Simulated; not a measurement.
**Stack of honeycomb BAs under 1T-NiS2, upper layer turned by 180° in a perpendicular field**

Aim: how the stack of honeycomb BAs under 1T-NiS2, upper layer turned by 180° screens a field along its normal, and what the field does to its bands. A positive field points along +c.

Program: an electronic-structure code. Level of theory: plane-wave DFT, PBE-D3(BJ), built-in PAW. Results are calculated unless marked as measured.

This is a report of a sequence of runs, with most program output left out.

## 1. The starting structure

The cell holds 5 atoms: 1 As, 1 B, 2 S and 1 Ni. Its edges and angles: a = 3.370 Å, b = 3.370 Å, c = 41.037 Å, α = 90.0°, β = 90.0°, γ = 120.0°. Regions: layer 1: honeycomb BAs, 2 atoms (1 As and 1 B); layer 2: 1T-NiS2, 3 atoms (2 S and 1 Ni). Vacuum lies along c.

Coordinates:

```cif
data_structure
_symmetry_space_group_name_H-M 'P 1'
_symmetry_Int_Tables_number 1
_cell_length_a 3.3700
_cell_length_b 3.3700
_cell_length_c 41.0374
_cell_angle_alpha 90.000
_cell_angle_beta 90.000
_cell_angle_gamma 120.000
_cell_volume 403.62
loop_
_atom_site_label
_atom_site_type_symbol
_atom_site_fract_x
_atom_site_fract_y
_atom_site_fract_z
_atom_site_occupancy
As1 As 0.66667 0.33333 0.43862 1
B2 B 0.33333 0.66667 0.43862 1
S3 S 0.66667 0.33333 0.51173 1
Ni4 Ni 0.33333 0.66667 0.53655 1
S5 S 0.00000 0.00000 0.56138 1
```

## 2. Relaxation

The starting cell is a guess, so the in-plane lattice and the atoms are relaxed first, with the slab cut off from its images along the normal.

The input, input.yaml:

```yaml
crystal:
  lattice:
    - [3.37, 0.0, 0.0]
    - [-1.685, 2.9185056108, 0.0]
    - [0.0, 0.0, 41.0374127385]
  atoms:
    - { symbol: As, position: [0.6666666667, 0.3333333333, 0.4386241432] }
    - { symbol: B, position: [0.3333333333, 0.6666666667, 0.4386241432] }
    - { symbol: S, position: [0.6666666667, 0.3333333333, 0.511728167] }
    - { symbol: Ni, position: [0.3333333333, 0.6666666667, 0.5365520119] }
    - { symbol: S, position: [0.0, 0.0, 0.5613758568] }
  periodic: [true, true, false]
kpoints:
  mp_grid: { grid: [12, 12, 1] }
hamiltonian:
  xc: pbe
  dispersion: d3bj
scf:
  occupations: { method: fermi_dirac, width: 0.05 }
  convergence: { dr2_threshold: 1.0e-09 }
relax:
  f_tol: 0.004
  max_steps: 90
  cell: {}
output:
  write_potential: true
  write_density: true
  volumetric_format: npy
```

The run is started by

```
dft run input.yaml --threads 2 --pin off --max-ram 3072MiB --backend cpu --events-out ev --progress --plain --runs-dir out
```

Elapsed: 3.1 min, on 2 threads of AMD EPYC (Zen 3), shared host; peak memory 0.71 GiB.

This run has no spin polarisation, although Ni can carry a moment.

Relaxation path:

| step | energy less that of the first step (eV) | largest force component (eV/Å) | volume (Å³) |
| --- | --- | --- | --- |
| 1 | 0.0000 | 1.8417 | 403.62 |
| 2 | -0.2298 | 0.5590 | 400.15 |
| 3 | -0.2615 | 0.0648 | 398.73 |
| 4 | -0.2621 | 0.0191 | 398.96 |
| 5 | -0.2623 | 0.0101 | 399.23 |
| 6 | -0.2623 | 0.0013 | 399.33 |
| 7* | -0.2620 | 0.0013 | 399.33 |

Relaxation steps marked * repeat the geometry before them on a plane-wave basis chosen anew for their cell, so energy and pressure can jump there.

The run keeps the 6 symmetry operations that it works with, so distortions that break them were not tested.

```
cell as run  before  after  change
      a (Å)   3.370  3.352  -0.5 %
      b (Å)   3.370  3.352  -0.5 %
```

The atoms that moved most (Å, along periodic axes as changes of fractional coordinates times the final cell, across vacuum about the mean position):

| atom | dx | dy | dz | length |
| --- | --- | --- | --- | --- |
| S5 | 0.000 | 0.000 | 0.299 | 0.299 |
| B2 | 0.000 | 0.000 | -0.280 | 0.280 |
| As1 | 0.000 | 0.000 | -0.182 | 0.182 |
| Ni4 | 0.000 | 0.000 | 0.152 | 0.152 |
| S3 | 0.000 | 0.000 | 0.011 | 0.011 |

The relaxed structure:

```cif
data_structure
_symmetry_space_group_name_H-M 'P 1'
_symmetry_Int_Tables_number 1
_cell_length_a 3.3520
_cell_length_b 3.3520
_cell_length_c 41.0374
_cell_angle_alpha 90.000
_cell_angle_beta 90.000
_cell_angle_gamma 120.000
_cell_volume 399.33
loop_
_atom_site_label
_atom_site_type_symbol
_atom_site_fract_x
_atom_site_fract_y
_atom_site_fract_z
_atom_site_occupancy
As1 As 0.66667 0.33333 0.43419 1
B2 B 0.33333 0.66667 0.43180 1
S3 S 0.66667 0.33333 0.51200 1
Ni4 Ni 0.33333 0.66667 0.54025 1
S5 S 0.00000 0.00000 0.56867 1
```

Numbers from this step:

| Item | Value |
| --- | --- |
| energy at zero smearing | -12657.1007 eV |

The lattice constant a goes from 3.370 to 3.352 Å.

## 3. Single point, field 0, start network

A sawtooth potential applies the field, turning back in the middle of the vacuum. With the dipole correction the typed value is the field outside the slab. The induced dipole is small, so the SCF threshold is tight.

The cell differs from the one that the last finished run ended in (c 41.037 → 23.617 Å).

The input, input.yaml:

```yaml
crystal:
  lattice:
    - [3.3520478912, 0.0, 0.0]
    - [-1.6760239456, 2.9029586284, 0.0]
    - [0.0, 0.0, 23.6165861672]
  atoms:
    - { symbol: As, position: [0.6666666667, 0.3333333333, 0.3852445128] }
    - { symbol: B, position: [0.3333333333, 0.6666666667, 0.3810881021] }
    - { symbol: S, position: [0.6666666667, 0.3333333333, 0.5204429462] }
    - { symbol: Ni, position: [0.3333333333, 0.6666666667, 0.5695334949] }
    - { symbol: S, position: [0.0, 0.0, 0.6189118979] }
kpoints:
  mp_grid: { grid: [18, 18, 1] }
  band_path:
    path: [[0, 0, 0], [0.5, 0, 0], [0.33333333, 0.33333333, 0], [0, 0, 0]]
    npoints: 16
hamiltonian:
  xc: pbe
  dispersion: d3bj
scf:
  occupations: { method: fermi_dirac, width: 0.02585 }
  convergence: { dr2_threshold: 1.0e-10 }
efield:
  axis: 3
  dipole_correction: true
  ramp_position: 0.97
  ramp_width: 0.06
  amplitude: 0
output:
  dos: { projected: true, e_range: [-6, 5] }
  write_potential: true
  write_density: true
  volumetric_format: npy
  elf: true
```

It took 48 s on 2 threads; peak memory 0.64 GiB.

Numbers from this step:

- dipole along the normal: -0.04306 e·Å
- gap along the path: 0.5799 eV
- smallest direct gap along the path: 0.7851 eV
- step between the vacuum levels: 0.8008 eV
- ionisation energy, upper face: 5.809 eV
- electron affinity, upper face: 5.229 eV
- ionisation energy, lower face: 5.009 eV
- gap, the smaller of path and mesh: 0.5799 eV

Running mean over a fixed 2.5 Å (it still follows the layers) of the planar mean; the ramp of the sawtooth is left out. Electron's electrostatic potential energy less the Fermi level against z:

```csv
z (Å),electron's electrostatic potential energy less the Fermi level (eV)
3,4.74
4,4.74
5,4.73
6,4.68
7,3.78
8,-1.47
9,-4.65
10,-2.17
11,0.348
12,-3.68
13,-8.64
14,-8.33
15,-2.78
16,2.68
17,5.35
18,5.53
19,5.54
20,5.54
```

The density of states has structure finer than the step of the table below, so its rows give means over 0.2 eV, whole bins alone (the curve runs from -6 to 2.3 eV). Peaks (eV: height): -5.09: 8.75, -4.90: 8.48, -3.93: 10.4, -2.55: 9.99, -2.28: 15.9, -2.14: 11.5, 1.00: 8.66.

Table of density of states by energy, zero at the Fermi level of the run, which the smearing sets inside the gap; means over each step:

energy (eV), density of states (states/eV a cell) and a bar:
```
     -5.8        2.2 #########
     -5.6        2.3 #########
     -5.4        4.2 #################
     -5.2        4.1 ################
     -5.0        5.6 #######################
     -4.8        2.5 ##########
     -4.6        3.0 ############
     -4.4        5.0 ####################
     -4.2        4.5 ##################
     -4.0        5.8 #######################
     -3.8        3.9 ################
     -3.6        4.1 ################
     -3.4        3.9 ################
     -3.2        3.3 #############
     -3.0        4.3 #################
     -2.8        3.6 ##############
     -2.6        4.6 ##################
     -2.4        5.0 ####################
     -2.2        7.5 ##############################
     -2.0        4.4 ##################
     -1.8        3.2 #############
     -1.6        5.0 ####################
     -1.4        1.6 ######
     -1.2        3.3 #############
     -1.0        4.2 #################
     -0.8        3.0 ############
     -0.6        3.3 #############
     -0.4        0.8 ###
     -0.2        0.0 
      0.0        0.0 
      0.2        0.0 
      0.4        2.9 ############
      0.6        3.5 ##############
      0.8        2.8 ###########
      1.0        5.3 #####################
      1.2        3.5 ##############
      1.4        3.0 ############
      1.6        0.9 ###
      1.8        0.6 ##
      2.0        0.5 ##
      2.2        0.5 ##
```

Projected DOS per atom over height of the atomic layer and energy from the Fermi level. Layers: BAs S Ni S from below.

Values in states/eV, 22 rows by 4 columns, each cell a mean:
```
0.21 0.02 0.01 0.01
0.28 0.06 0.03 0.04
0.32 0.90 0.72 0.93
0.22 1.26 1.20 1.35
0.11 1.12 1.15 1.13
0.01 0.11 0.13 0.11
0.01 0.01 0.01 0.01
0.17 0.90 0.21 0.85
0.45 0.92 0.79 0.95
0.22 0.55 0.90 0.56
0.24 0.62 2.16 0.91
0.35 0.54 3.11 0.66
0.45 0.60 4.16 0.61
0.51 0.47 1.56 0.48
0.48 0.54 1.60 0.55
0.51 0.58 1.44 0.72
0.82 0.78 1.60 0.99
0.41 0.94 2.21 0.78
0.31 0.57 1.07 0.49
0.35 1.48 0.99 1.37
0.37 1.17 0.84 0.88
0.25 0.57 0.39 0.47
```
Columns: height of the atomic layer (Å) from 9.05 to 14.6 (not evenly spaced); rows upwards: energy from the Fermi level (eV) from -5.96 to 2.23.

The electronic bands at the labelled points (eV, zero at the Fermi level of the run, which the smearing sets inside the gap):

```
  point  band 21  band 22  band 23  band 24  band 25  band 26  band 27  band 28
      Γ    -1.54    -0.92    -0.38    -0.38     1.53     1.53     3.80     4.00
halfway    -2.22    -1.40    -1.12    -0.76     0.37     1.34     3.08     4.54
      M    -2.38    -2.31    -2.08    -1.07     1.03     1.36     1.36     2.37
halfway    -2.40    -2.06    -1.71    -0.78     0.65     0.94     1.28     4.35
      K    -2.48    -1.86    -1.70    -0.27     0.51     0.52     0.91     5.95
halfway    -2.26    -1.61    -1.45    -0.64     0.58     0.83     3.98     4.60
      Γ    -1.54    -0.92    -0.38    -0.38     1.53     1.53     3.80     4.00
```

Electrostatic potential energy in the ca plane at fractional y = 0.333, with atoms of As and S within 0.2 Å of it. With pseudopotentials it is smooth inside the atoms' cores, unlike the true potential.

Values in eV, 5 rows by 16 columns, each cell a mean:
```
  5   5   5   5   4  -2 -12  -5   2 -16  -8   1   3   5   5   5
  5   5   5   5   4  -7   2  -8  -1 -24 -16   3   4   5   5   5
  5   5   5   5   4  -3 -12  -5   2 -17  -9   2   3   5   5   5
  5   5   5   5   5   2  -3   2   4   1  -2  -4  -1   4   5   5
  5   5   5   5   5   2  -3   2   4   2  -2  -4  -1   4   5   5
```
Columns run along c (16.0 Å, from fractional 0.11 to 0.79 of the cell; values clipped at the 3rd and 97th percentile), rows up along a (3.4 Å). Atoms in or near the plane, at fractional coordinates: As at (0.39, 0.67), S at (0.52, 0.67).

ELF in the ca plane at fractional y = 0.333, with atoms of As and S within 0.2 Å of it. It is the smooth field of the valence electrons, not physical close to the nuclei.

Ten even steps from '0' (0.00) to '9' (0.91), each cell a mean:
```
00000000000000001246777776215899863234432100
00000000000000001356653466327986785111110000
00000000000000002467631256438960275200000000
00000000000000001467642366328973585200000000
00000000000000001356765666316998874112221000
00000000000000000135677765203677742246654210
00000000000000000123566653100123321258886421
00000000000000000013455542000011211368887531
00000000000000000124677764101355521257775420
```
Columns run along c (16.0 Å, from fractional 0.04 to 0.72 of the cell), rows up along a (3.4 Å). Atoms in or near the plane, at fractional coordinates: As at (0.39, 0.67), S at (0.52, 0.67).

Valence density in the ca plane at fractional y = 0.333, with atoms of As and S within 0.2 Å of it. It is the smooth field of the valence electrons, not physical close to the nuclei.

Values in e/Å³, 5 rows by 16 columns, each cell a mean:
```
 0  0  0  0  0  0  0  1  2  0  0  1  0  0  0  0
 0  0  0  0  0  0  0  3 14  0  1  1  1  0  0  0
 0  0  0  0  0  0  0  1  3  0  0  1  0  0  0  0
 0  0  0  0  0  0  0  0  0  0  0  0  0  0  0  0
 0  0  0  0  0  0  0  0  0  0  0  0  0  1  0  0
```
Columns run along c (16.0 Å, from fractional 0.04 to 0.72 of the cell), rows up along a (3.4 Å). Atoms in or near the plane, at fractional coordinates: As at (0.39, 0.67), S at (0.52, 0.67).

The gap is 0.58 eV, with the valence edge 5.81 eV and the conduction edge 5.23 eV under the upper vacuum level.

## 4. Atoms held, field 0.1 V/Å

Changes to input.yaml since step 3:

```diff
@@ -25,7 +25,6 @@
   dipole_correction: true
-  ramp_position: 0.97
-  ramp_width: 0.06
-  amplitude: 0
+  ramp_position: 0.9471
+  ramp_width: 0.1041
+  amplitude: 0.1
 output:
-  dos: { projected: true, e_range: [-6, 5] }
   write_potential: true
@@ -33,2 +32 @@
   volumetric_format: npy
-  elf: true
```

Elapsed: 47 s, on 2 threads; peak memory 0.62 GiB.

The dipole is -0.00136 e·Å, 0.0417 e·Å from its value without field, and the gap 0.602 eV.

## 5. Single point, field -0.1 V/Å

Changes to input.yaml since step 4:

```diff
@@ -27,3 +27,3 @@
   ramp_width: 0.1041
-  amplitude: 0.1
+  amplitude: -0.1
 output:
```

Wall time 46 s (2 threads); peak memory 0.62 GiB.

The dipole is -0.0848 e·Å, -0.0417 e·Å from its value without field, and the gap 0.559 eV.

## 6. Response, atoms held

This step: plane-wave DFT, PBE-D3(BJ), built-in PAW; response to a field along the normal, atoms held.

The dipoles give the slope, and the difference of two potentials shows where the field is screened.

Numbers from this step:

* equivalent conductor thickness p/(ε₀AE): 7.759 Å
* distance between the outer atoms: 5.617 Å

Dipole of the cell against applied field:

```csv
applied field (V/Å),dipole of the cell (e·Å)
-0.1000,-0.0848
0.0000,-0.0431
0.1000,-0.00136
```

Local field over the applied field, running mean. From the potentials at -0.1 and 0.1 V/Å; running mean over 2.8 Å. Local field over applied field against z:

```
z (Å)  local field over applied field
 4.13                           0.999
 4.58                           0.997
 5.02                           0.991
 5.31                           0.984
 5.76                           0.961
 6.20                           0.912
 6.64                           0.821
 7.08                           0.687
 7.38                           0.587
 7.82                           0.442
 8.27                           0.305
 8.71                           0.184
 9.15                           0.106
 9.59                          0.0830
 9.89                          0.0898
10.33                           0.102
10.78                          0.0996
11.22                          0.0947
11.66                          0.0851
11.96                          0.0715
12.40                          0.0432
12.84                          0.0180
13.28                          0.0120
13.73                          0.0292
14.02                          0.0574
14.47                           0.136
14.91                           0.253
15.35                           0.394
15.79                           0.542
16.24                           0.686
16.53                           0.774
16.97                           0.881
17.42                           0.945
17.86                           0.976
18.30                           0.990
18.60                           0.995
19.04                           0.998
19.48                           0.999
```

Electrons, planar mean, per unit field. Table of induced electron density by z:

| z (Å) | induced electron density (e/Å³ per V/Å) |
| --- | --- |
| 4.5 | 9.3e-6 |
| 5.0 | 2.9e-5 |
| 5.5 | 8.8e-5 |
| 6.0 | 2.5e-4 |
| 6.5 | 6.6e-4 |
| 7.0 | 0.00160 |
| 7.5 | 0.00315 |
| 8.0 | 0.00383 |
| 8.5 | 0.00118 |
| 9.0 | -5.3e-4 |
| 9.5 | 4.4e-4 |
| 10.0 | -8.2e-4 |
| 10.5 | -8.6e-4 |
| 11.0 | 1.9e-4 |
| 11.5 | 0.00105 |
| 12.0 | 6.0e-4 |
| 12.5 | 9.0e-5 |
| 13.0 | 1.8e-5 |
| 13.5 | 9.2e-5 |
| 14.0 | -1.8e-4 |
| 14.5 | -9.2e-4 |
| 15.0 | -0.00174 |
| 15.5 | -0.00359 |
| 16.0 | -0.00267 |
| 16.5 | -0.00126 |
| 17.0 | -5.0e-4 |
| 17.5 | -1.9e-4 |
| 18.0 | -6.7e-5 |
| 18.5 | -2.3e-5 |
| 19.0 | -7.5e-6 |

The smaller of the gaps on the path and on the k-mesh, counted as 0 under 0.03 eV. Table of gap by applied field:

| applied field (V/Å) | gap (eV) |
| --- | --- |
| -0.1000 | 0.559 |
| 0.0000 | 0.580 |
| 0.1000 | 0.602 |

By hand: between -0.1 and 0.1 V/Å the dipole changes by 0.08345 e·Å, a slope of 0.4172 e·Å²/V. A perfect conductor of thickness t has p = ε₀AEt, so t = 180.95 × 0.4172 / 9.731 = 7.76 Å (e/ε₀ = 180.95 V·Å, A in Å²).

The induced dipole is that of a conductor 7.76 Å thick.

## 7. Summary of results

```
gap without field                          : 0.580 eV
ionisation energy, upper face              : 5.81 eV
electron affinity, upper face              : 5.23 eV
step between the vacuum levels             : 0.801 eV
equivalent conductor thickness, atoms held : 7.76 Å
```

**Reading.** The induced dipole equals that of a perfect conductor 7.76 Å thick, while the outer atoms lie 5.62 Å apart; an out-of-plane ε follows only once a thickness t is chosen, by 1 − 1/ε = 7.76 Å / t. The two faces differ: the vacuum level above lies 0.80 eV higher than the one below. The gap goes from 0.58 eV to 0.56 eV at -0.1 V/Å. Semilocal functionals give gaps that are too small, and excitons are not included. The main runs have no spin polarisation; a magnetic state could lie lower and would change these results. Spin-orbit coupling is left out.

[Logs are printed without paths, hosts, clocks, repeated set-up lines and the standing remarks that a program may print on its own settings, such as how far it seeks lower states.]

[Hosts, paths, dates, database ids (printed as entryN), source tags and the programs' standing remarks are cut or masked in the printed files.]

[Maps of the electrostatic potential energy from the program leave out the sawtooth potential of an applied field or a dipole correction, so their vacuum need not be flat; planar profiles and work functions include it.]

[The density of states shown here was stored with 400 of the rows of the run's finer table, so its peaks can read low, often by over a quarter, or be missed, and its means over a window can be off by a tenth or more.]
